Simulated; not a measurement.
# Gaps and decay in MgBr2/CdBr2 stacks

Wanted: band edges and complex bands along the stacking of MgBr2/CdBr2. The crystals are MgBr2 1T layers and CdBr2 1T layers, on a common net of side 3.83 Å (+0.0 % and -4.2 % against typed lattice constants near PBE's). Layer spacings come from each crystal relaxed along the normal on that net, and the joins take the mean spacing. The stacks are then relaxed. The first steps treat the bulk crystals alone.

Calculated with an electronic-structure code; PBE+D3(BJ) DFT, plane waves, PAW files, in the first sound run; inputs show where later runs differ.

The structure was built from a prototype and need not be the compound's stable phase.

## Step 1: The starting structure

Symmetry: P-3m1, No. 164, trigonal system. The conventional cell has a = 3.830 Å, b = 3.830 Å, c = 6.260 Å, α = 90.00°, β = 90.00°, γ = 120.00°. Nearest to Br lie 3 Mg at 2.67 Å. Nearest to Mg lie 6 Br at 2.67 Å. Farther neighbours and most contacts between anions are not listed.

## Step 2: Relaxing along the normal, strain 0, crystal MgBr2 1T layers

The crystal is held to the common net and relaxed along the normal.

The input, input.yaml:

```yaml
crystal:
  lattice:
    - [3.83, 0.0, 0.0]
    - [-1.915, 3.3168772965, 0.0]
    - [0.0, 0.0, 6.26]
  atoms:
    - { symbol: Br, position: [0.3333333333, 0.6666666667, 0.0] }
    - { symbol: Mg, position: [0.0, 0.0, 0.2396166134] }
    - { symbol: Br, position: [0.6666666667, 0.3333333333, 0.4792332268] }
kpoints:
  mp_grid: { grid: [8, 8, 4] }
scf:
  occupations: { method: fixed }
  max_iter: 120
hamiltonian:
  xc: pbe
  dispersion: d3bj
output: {}
relax:
  f_tol: 0.01
  max_steps: 40
  cell: { fix: [a, b, angles] }
```

Started as:

```sh
> dft run input.yaml --threads 4 --pin off --max-ram 8192MiB --backend cpu --events-out ev --progress --plain --runs-dir out
```

Numbers of over 12 decimals in the logs are rounded to 6 here.

The log of the run:

```text
Engine: dft, aarch64-unknown-linux-gnu
Pseudopotentials: kind: paw
Pseudopotential: Br, paw, valence charge 7, recommended cutoff 420 eV (normal), Br.paw
Pseudopotential: Mg, paw, valence charge 10, recommended cutoff 420 eV (normal), Mg.paw
Functional definition: PBE
  parameter kappa = 0.804
  parameter beta = 0.066725
  exchange = pbe_x(kappa = kappa, mu = beta*pi^2/3)
  correlation = pbe_c(beta = beta)
Crystal: 3 atoms, lattice volume = 79.525 Å³
Basis set: ecut = 420 eV, 1545 PW (Γ), exchange–correlation on 54×54×90 points (8 copies of the dense FFT grid, shifted against one another)
Bands: 16, of which v1, the nominal top of the filled ones, is band 12 counted from 1 (11 counted from 0)
Symmetry: 12 space group operations
Space group: P-3m1 (ITA 164), of the structure as read, at distance tolerance 4.3e-5 Å
k-points: 35 of 256
Non-local potential: Br, projectors of the file, l = 0: 2, l = 1: 2, l = 2: 2
Non-local potential: Mg, projectors of the file, l = 0: 3, l = 1: 2, l = 2: 1
PAW form: soft (Blöchl's): semilocal exchange-correlation on the pseudo side does not see the compensation charge
PAW one-centre angular grid: Br, 110 points (default); XC on 64 Gauss nodes
PAW one-centre angular grid: Mg, 110 points (default); XC on 64 Gauss nodes
Initial density: superposition of atomic densities (neutral atoms: chi_scale 0, normalization atom), corrected by the library's trained network
Initial wavefunctions: pseudopotential atomic-orbital guess
Functional: x = pbe(κ = 0.804, μ = 0.219515), c = pbe(β = 0.066725)
SCF iter   1: F=—  HF=-7495.428075 eV  |F-HF|=—  |Δ(HF+E_count)|=         —  Δρ=5.04e-4  dr2=1.91e-4  ethr=1.77e-3  ⟨swp⟩=5.7  Hψ=2825  notcnv=0  defer=63
preconditioner: auto → Resta (q_TF=auto, 2.234 Å⁻¹)  ε∞=3.0  [insulator: Δε(μ)=4.342 eV  Ē_g=11.925 eV  n_scr=22 (ndim 8)  ℏωp=16.7 eV  f_vac=0.036  ε∞_Penn≈3.0]
SCF iter   2: F=—  HF=-7495.427872 eV  |F-HF|=—  |Δ(HF+E_count)|=   2.03e-4  Δρ=3.21e-4  dr2=6.92e-5  ethr=7.98e-7  ⟨swp⟩=3.2  Hψ=1575  notcnv=0  defer=70
SCF iter   3: F=—  HF=-7495.427915 eV  |F-HF|=—  |Δ(HF+E_count)|=   4.24e-5  Δρ=1.06e-4  dr2=7.74e-6  ethr=2.88e-7  ⟨swp⟩=2.0  Hψ=902  notcnv=0  defer=70
SCF iter   4: F=—  HF=-7495.427915 eV  |F-HF|=—  |Δ(HF+E_count)|=   4.35e-8  Δρ=4.58e-5  dr2=1.21e-6  ethr=3.22e-8  ⟨swp⟩=2.5  Hψ=964  notcnv=0  defer=70
iter 5 did not close the SCF: its close was put off for the readings that it lacked (scf_convergence_deferred on its scf_iter line)
SCF iter   5: F=-7495.427915 eV  HF=-7495.427915 eV  |F-HF|=1.39e-8  |Δ(HF+E_count)|=   2.14e-7  Δρ=5.57e-6  dr2=2.21e-8  ethr=5.03e-9  ⟨swp⟩=2.0  Hψ=805  notcnv=0  defer=70
SCF iter   6: F=-7495.427915 eV  HF=-7495.427915 eV  |F-HF|=7.45e-10  |Δ(HF+E_count)|=   1.97e-8  Δρ=1.15e-6  dr2=1.42e-9  ethr=9.20e-11  ⟨swp⟩=2.7  Hψ=2042  notcnv=0
SCF 1 converged in 6 iterations: F = -7495.427915 eV  dr2 = 1.42e-9
  greatest PAW one-centre occupation: 1.000 electrons in one spin orbital (limit 2), on the Mg atom at site 1 (counted from 0), in its partial waves of l = 0
relax step   1: F+E_penalty+E_count = -7495.42791486 eV  Δ(F+E_penalty+E_count) = +0.000e0 eV  max|allowed force component| = 4.802e-2 eV/Å  Δτ_max = 0.0000 Å  P = +0.044 GPa  Ω = 79.525 Å³  fix = [a, b, alpha, beta, gamma]  reactions: a -0.066, b -0.066 GPa  (6 SCF iters, dr2 threshold 1.00e-7 eV, accepted)
Crystal: 3 atoms, lattice volume = 79.487 Å³
Initial density: handed on by an earlier stage of this run
Initial wavefunctions: those handed on with the density
iter 1 solved again at ethr=7.57e-7 eV; its pass at ethr=3.10e-3 eV (dr2=1.82e-4 eV) is discarded
SCF iter   1: F=—  HF=-7495.427775 eV  |F-HF|=—  |Δ(HF+E_count)|=         —  Δρ=4.59e-4  dr2=1.91e-4  ethr=7.57e-7  ⟨swp⟩=2.4  Hψ=2927  notcnv=0  defer=35
automatic band count: iteration 1 solves 15 bands in place of 16: the levels show a gap, and the empty bands left out lie too high to hold charge; the band table lists the bands solved (type scf.n_extra_bands for more)
preconditioner: auto → Resta (q_TF=auto, 2.235 Å⁻¹)  ε∞=3.1  [insulator: Δε(μ)=4.309 eV  Ē_g=11.425 eV  n_scr=22 (ndim 8)  ℏωp=16.7 eV  f_vac=0.034  ε∞_Penn≈3.1]
SCF iter   2: F=—  HF=-7495.427734 eV  |F-HF|=—  |Δ(HF+E_count)|=   4.05e-5  Δρ=2.51e-4  dr2=5.67e-5  ethr=7.57e-7  ⟨swp⟩=2.1  Hψ=741  notcnv=0  defer=35
SCF iter   3: F=—  HF=-7495.427727 eV  |F-HF|=—  |Δ(HF+E_count)|=   7.05e-6  Δρ=4.00e-5  dr2=2.15e-6  ethr=2.36e-7  ⟨swp⟩=2.0  Hψ=805  notcnv=0  defer=32
SCF iter   4: F=-7495.427728 eV  HF=-7495.427728 eV  |F-HF|=1.30e-7  |Δ(HF+E_count)|=   5.39e-7  Δρ=1.26e-5  dr2=1.39e-7  ethr=7.19e-10  ⟨swp⟩=3.9  Hψ=2574  notcnv=0
SCF 2 converged in 4 iterations: F = -7495.427728 eV  dr2 = 1.39e-7
relax step   2: F+E_penalty+E_count = -7495.42772809 eV  Δ(F+E_penalty+E_count) = +1.868e-4 eV  max|allowed force component| = 5.906e-2 eV/Å  Δτ_max = 0.0166 Å  P = -0.297 GPa  Ω = 79.487 Å³  energy of the carried Pulay correction = +2.381e-6 eV  fix = [a, b, alpha, beta, gamma]  (4 SCF iters, dr2 threshold 1.73e-7 eV, rejected (line search))
Crystal: 3 atoms, lattice volume = 79.572 Å³
iter 1 solved again at ethr=3.11e-7 eV; its pass at ethr=3.10e-3 eV (dr2=7.47e-5 eV) is discarded
SCF iter   1: F=—  HF=-7495.428281 eV  |F-HF|=—  |Δ(HF+E_count)|=         —  Δρ=2.78e-4  dr2=7.40e-5  ethr=3.11e-7  ⟨swp⟩=3.3  Hψ=3176  notcnv=0  defer=35
automatic band count: iteration 1 solves 15 bands in place of 16: the levels show a gap, and the empty bands left out lie too high to hold charge; the band table lists the bands solved (type scf.n_extra_bands for more)
preconditioner: auto → Resta (q_TF=auto, 2.234 Å⁻¹)  ε∞=3.1  [insulator: Δε(μ)=4.336 eV  Ē_g=11.445 eV  n_scr=22 (ndim 8)  ℏωp=16.7 eV  f_vac=0.036  ε∞_Penn≈3.1]
SCF iter   2: F=—  HF=-7495.428268 eV  |F-HF|=—  |Δ(HF+E_count)|=   1.30e-5  Δρ=1.49e-4  dr2=1.93e-5  ethr=3.08e-7  ⟨swp⟩=2.1  Hψ=716  notcnv=0  defer=32
SCF iter   3: F=—  HF=-7495.428263 eV  |F-HF|=—  |Δ(HF+E_count)|=   4.26e-6  Δρ=2.46e-5  dr2=8.05e-7  ethr=8.04e-8  ⟨swp⟩=2.7  Hψ=807  notcnv=0  defer=6
SCF iter   4: F=—  HF=-7495.428263 eV  |F-HF|=—  |Δ(HF+E_count)|=   2.76e-7  Δρ=6.88e-6  dr2=4.51e-8  ethr=3.35e-9  ⟨swp⟩=2.5  Hψ=798  notcnv=0
SCF iter   5: F=—  HF=-7495.428263 eV  |F-HF|=—  |Δ(HF+E_count)|=   5.11e-8  Δρ=1.66e-6  dr2=1.73e-9  ethr=1.88e-10  ⟨swp⟩=2.1  Hψ=882  notcnv=0
SCF iter   6: F=—  HF=-7495.428263 eV  |F-HF|=—  |Δ(HF+E_count)|=   2.00e-9  Δρ=3.38e-7  dr2=7.42e-11  ethr=7.22e-12  ⟨swp⟩=2.0  Hψ=942  notcnv=0
SCF iter   7: F=-7495.428263 eV  HF=-7495.428263 eV  |F-HF|=1.27e-11  |Δ(HF+E_count)|=  2.77e-10  Δρ=7.67e-8  dr2=5.05e-12  ethr=1.00e-12  ⟨swp⟩=7.0  Hψ=2746  notcnv=0
SCF 3 converged in 7 iterations: F = -7495.428263 eV  dr2 = 5.05e-12
relax step   3: F+E_penalty+E_count = -7495.42826311 eV  Δ(F+E_penalty+E_count) = -3.482e-4 eV  max|allowed force component| = 8.588e-5 eV/Å  Δτ_max = 0.0065 Å  P = -0.120 GPa  Ω = 79.572 Å³  energy of the carried Pulay correction = -3.005e-6 eV  fix = [a, b, alpha, beta, gamma]  reactions: a -0.188, b -0.188 GPa  (7 SCF iters, accepted)
Initial wavefunctions: pseudopotential atomic-orbital guess (no wavefunctions were taken with the density)
iter 1 solved again at ethr=7.55e-7 eV; its pass at ethr=3.10e-3 eV (dr2=1.81e-4 eV) is discarded
SCF iter   1: F=—  HF=-7495.428262 eV  |F-HF|=—  |Δ(HF+E_count)|=         —  Δρ=1.59e-6  dr2=1.09e-9  ethr=7.55e-7  ⟨swp⟩=3.3  Hψ=4328  notcnv=0  defer=70
eigensolver tolerance schedule: the retry pair's looser diagonalisation over-reported the residual by 167049.69 of it (diagonalisation noise at an unbounded share of the residual, at the tolerance the schedule requests for it); recorded, not acted on — ethr = c·dr2/N_el stays at c = 1.0e-1
preconditioner: auto → Resta (q_TF=auto, 2.234 Å⁻¹)  ε∞=3.0  [insulator: Δε(μ)=4.334 eV  Ē_g=11.909 eV  n_scr=22 (ndim 8)  ℏωp=16.7 eV  f_vac=0.036  ε∞_Penn≈3.0]
SCF iter   2: F=—  HF=-7495.428268 eV  |F-HF|=—  |Δ(HF+E_count)|=   5.52e-6  Δρ=9.61e-7  dr2=4.35e-10  ethr=4.52e-12  ⟨swp⟩=4.5  Hψ=1708  notcnv=0  defer=69
SCF iter   3: F=—  HF=-7495.428268 eV  |F-HF|=—  |Δ(HF+E_count)|=  1.46e-10  Δρ=6.06e-7  dr2=1.51e-10  ethr=1.81e-12  ⟨swp⟩=2.3  Hψ=772  notcnv=0  defer=69
SCF iter   4: F=-7495.428268 eV  HF=-7495.428268 eV  |F-HF|=1.82e-12  |Δ(HF+E_count)|=  1.73e-11  Δρ=6.63e-8  dr2=1.52e-12  ethr=1.00e-12  ⟨swp⟩=5.5  Hψ=3085  notcnv=0
SCF 4 converged in 4 iterations: F = -7495.428268 eV  dr2 = 1.52e-12
relax step   4: F+E_penalty+E_count = -7495.42826767 eV  Δ(F+E_penalty+E_count) = -4.562e-6 eV  max|allowed force component| = 8.783e-5 eV/Å  Δτ_max = 0.0000 Å  P = -0.120 GPa  Ω = 79.572 Å³  fix = [a, b, alpha, beta, gamma]  reactions: a -0.188, b -0.188 GPa  stress off target by 1.59e-2 GPa on what of the cell is left free  SCF on the basis re-selected at this cell (its energy is not comparable with the rows above)  (4 SCF iters)
basis re-selected at this cell: Δ(F+E_penalty+E_count) = -4.562e-6 eV, ΔP = -0.000 GPa vs the last step (what re-selecting the basis moved, of the pressure what is left beyond the Pulay correction that the steps carried, after the strain that the cell walked since its last selection, with what the two solves' SCF thresholds leave and, on support functions, any second-order correction that the steps lacked; it is no m [...]
SCF converged after 4 iterations
Free energy (F): -7495.428268 eV
Harris-Foulkes:  -7495.428268 eV  (|F-HF|=1.82e-12)
Internal energy: -7495.428268 eV  (E = F + TS)
E sigma→0 (E₀):  -7495.428268 eV
Fermi energy:    2.770685 eV
--- Per-component energies (eV) ---
  E_band       = -401.425550
  E_kinetic    = 344.341801
  E_local      = -2380.060239  (includes V_loc(G=0)·N_el)
  E_nonlocal   = 236.169704
  E_hartree    = 848.099225
  E_xc         = -558.988657
  E_vxc        = -245.845819  (∫ρ·V_xc dr)
  E_paw        = -4786.204886  (= ΣΔE_a)
  E_vpaw       = -52.229452  (= ΣTr[D̂ρ^β])
  E_aug_tail   = -0.000006  (compensation charges beyond the density's cutoff)
  E_ewald      = -1198.002583
  E_disp       = -0.782627  (pairwise vdW)
  E_smearing   = -0.000000  (= −TS)
  E_closure    = -0.000000  (closes the sum)
  Σ components = -7495.428268   (vs F -7495.428268, Δ=0.00e0)
--- Forces (eV/Å), atoms counted from 1 ---
  atom   1  Br    -0.00000000    -0.00000000     0.00008783
  atom   2  Mg    -0.00000000     0.00000000     0.00000000
  atom   3  Br     0.00000000     0.00000000    -0.00008783
  max |Σ_I F_I| component: 1.85e-17 eV/Å
--- Stress (GPa, compression-positive) ---
       -0.188138       0.000000      -0.000000
        0.000000      -0.188138      -0.000000
       -0.000000      -0.000000       0.015917
  P = ⅓ Tr σ = -0.1201 GPa (-1.201 kbar)
--- Relaxed structure (3 steps of the walk, 2 accepted, 1 SCFs on fresh bases) ---
  F+E_penalty+E_count = -7495.42826767 eV   max|allowed force component| = 8.783e-5 eV/Å   (the final SCF, on the basis selected at the relaxed cell)
  cell:  # Å, volume = 79.5719 Å³
    - [3.830000, 0, 0]
    - [-1.915000, 3.316877, 0]
    - [0, 0, 6.263708]
  atoms:
    - { symbol: Br, position: [0.333333, 0.666667, -0.0010352] }
    - { symbol: Mg, position: [0, 0, 0.239617] }
    - { symbol: Br, position: [0.666667, 0.333333, 0.480268] }
```

Run time: 2.2 s. Hardware: 4 threads of Arm Neoverse V2, shared host; peak memory 0.36 GiB; 7.8 s of CPU time.

The steps of the relaxation:

```csv
step,energy less that of the first step (eV),largest force component (eV/Å),pressure (GPa),volume (Å³)
1,0.0000,0.0480,0.04,79.52
2,0.0002,0.0591,-0.30,79.49
3,-0.0003,0.0001,-0.12,79.57
4*,-0.0004,0.0001,-0.12,79.57
```

Relaxation steps marked * repeat the geometry before them on a plane-wave basis chosen anew for their cell, so energy and pressure can jump there. Relaxation step 2 was tried and not accepted.

Forces are held to the 12 operations that the run works with; a distortion that breaks them can't arise in this run.

```csv
"conventional cell, symmetrised",before,after,change
a (Å),3.830,3.830,+0.0 %
b (Å),3.830,3.830,+0.0 %
c (Å),6.260,6.264,+0.1 %
volume (Å³/atom),26.51,26.52,+0.1 %
```

The relaxed structure:

```cif
data_structure
_symmetry_space_group_name_H-M 'P 1'
_symmetry_Int_Tables_number 1
_cell_length_a 3.8300
_cell_length_b 3.8300
_cell_length_c 6.2637
_cell_angle_alpha 90.000
_cell_angle_beta 90.000
_cell_angle_gamma 120.000
_cell_volume 79.57
loop_
_atom_site_label
_atom_site_type_symbol
_atom_site_fract_x
_atom_site_fract_y
_atom_site_fract_z
_atom_site_occupancy
Br1 Br 0.33333 0.66667 0.99896 1
Mg2 Mg 0.00000 0.00000 0.23962 1
Br3 Br 0.66667 0.33333 0.48027 1
```

This step gave:

| Quantity | Value |
| --- | --- |
| free energy | -7495.4283 eV |
| Fermi energy | 2.771 eV |
| pressure | -0.1201 GPa |

## Step 3: Band edges, strain 0, crystal MgBr2 1T layers

This step: PBE DFT, plane waves, PAW files.

The band edges of this cell are searched, off the mesh as well.

The input, input.yaml:

```yaml
crystal:
  lattice:
    - [3.83, 0.0, 0.0]
    - [-1.915, 3.3168772965, 0.0]
    - [0.0, 0.0, 6.2637083993]
  atoms:
    - { symbol: Br, position: [0.3333333333, 0.6666666667, -0.0010351986] }
    - { symbol: Mg, position: [0.0, 0.0, 0.2396166134] }
    - { symbol: Br, position: [0.6666666667, 0.3333333333, 0.4802684254] }
kpoints:
  mp_grid: { grid: [8, 8, 4] }
  band_path: { path: [VBM, CBM], npoints: 24 }
scf:
  occupations: { method: fixed }
  max_iter: 120
hamiltonian:
  xc: pbe
output:
  eigenvalues: true
checkpoint:
  write: MgBr2.run
  compress: false
  write_wavefunctions: false
```

The log of the run:

```text
[...]
Crystal: 3 atoms, lattice volume = 79.572 Å³
Basis set: ecut = 420 eV, 1545 PW (Γ)
Bands: 16, of which v1, the nominal top of the filled ones, is band 12 counted from 1 (11 counted from 0)
Symmetry: 12 space group operations
[...]
k-points: 35 of 256
[...]
SCF iter   1: F=—  HF=-7494.645854 eV  |F-HF|=—  |Δ(HF+E_count)|=         —  Δρ=5.13e-4  dr2=1.93e-4  ethr=1.77e-3  ⟨swp⟩=5.7  Hψ=2822  notcnv=0  defer=63
[...]
SCF iter   6: F=-7494.645715 eV  HF=-7494.645715 eV  |F-HF|=7.47e-10  |Δ(HF+E_count)|=   2.25e-8  Δρ=9.91e-7  dr2=9.82e-10  ethr=1.37e-10  ⟨swp⟩=5.7  Hψ=2510  notcnv=0
SCF 1 converged in 6 iterations: F = -7494.645715 eV  dr2 = 9.82e-10
[...]
NSCF: frozen V_eff on 34 k-points
[...]
SCF converged after 6 iterations
Free energy (F): -7494.645715 eV
[...]
Internal energy: -7494.645715 eV  (E = F + TS)
E sigma→0 (E₀):  -7494.645715 eV
Fermi energy:    2.770703 eV
[...]
--- Band table (eV; the first three rows and the last of 35) ---
  k-point 0: bands = [... 8 lower, 2.1939, 2.6044, 2.6044, 2.7707, 7.1047, 8.6889, 11.6299, 11.6299]
  k-point 1: bands = [... 8 lower, 2.2312, 2.2312, 2.5648, 2.5648, 7.6843, 8.7249, 11.5301, 11.5301]
  k-point 2: bands = [... 8 lower, 2.2807, 2.2807, 2.5132, 2.5132, 8.3115, 8.6915, 11.4501, 11.4501]
  k-point 34: bands = [... 8 lower, 0.3303, 0.8465, 2.1699, 2.2347, 9.1654, 10.0963, 10.3697, 12.1469]
```

The job ended after 1.6 s (4 threads; peak memory 0.33 GiB).

This step gave:

* free energy: -7494.6457 eV
* gap on the k-mesh: 4.334 eV
* gap on path: 4.334 eV, by band count; negative where bands overlap
* edge places on path: 0, 0 1/A along the path

Levels at VBM (eV): -3.45, -0.58, -0.58, -0.17, -0.17, 0.00, 4.33, 5.92.

The searched edges give 4.33 eV, as on the mesh.

(Continued in part 2 of 4.)

[Logs are printed without paths, hosts, clocks, repeated set-up lines and the standing remarks that a program may print on its own settings, such as how far it seeks lower states.]

[Hosts, paths, dates, database ids (printed as entryN), source tags and the programs' standing remarks are cut or masked in the printed files.]
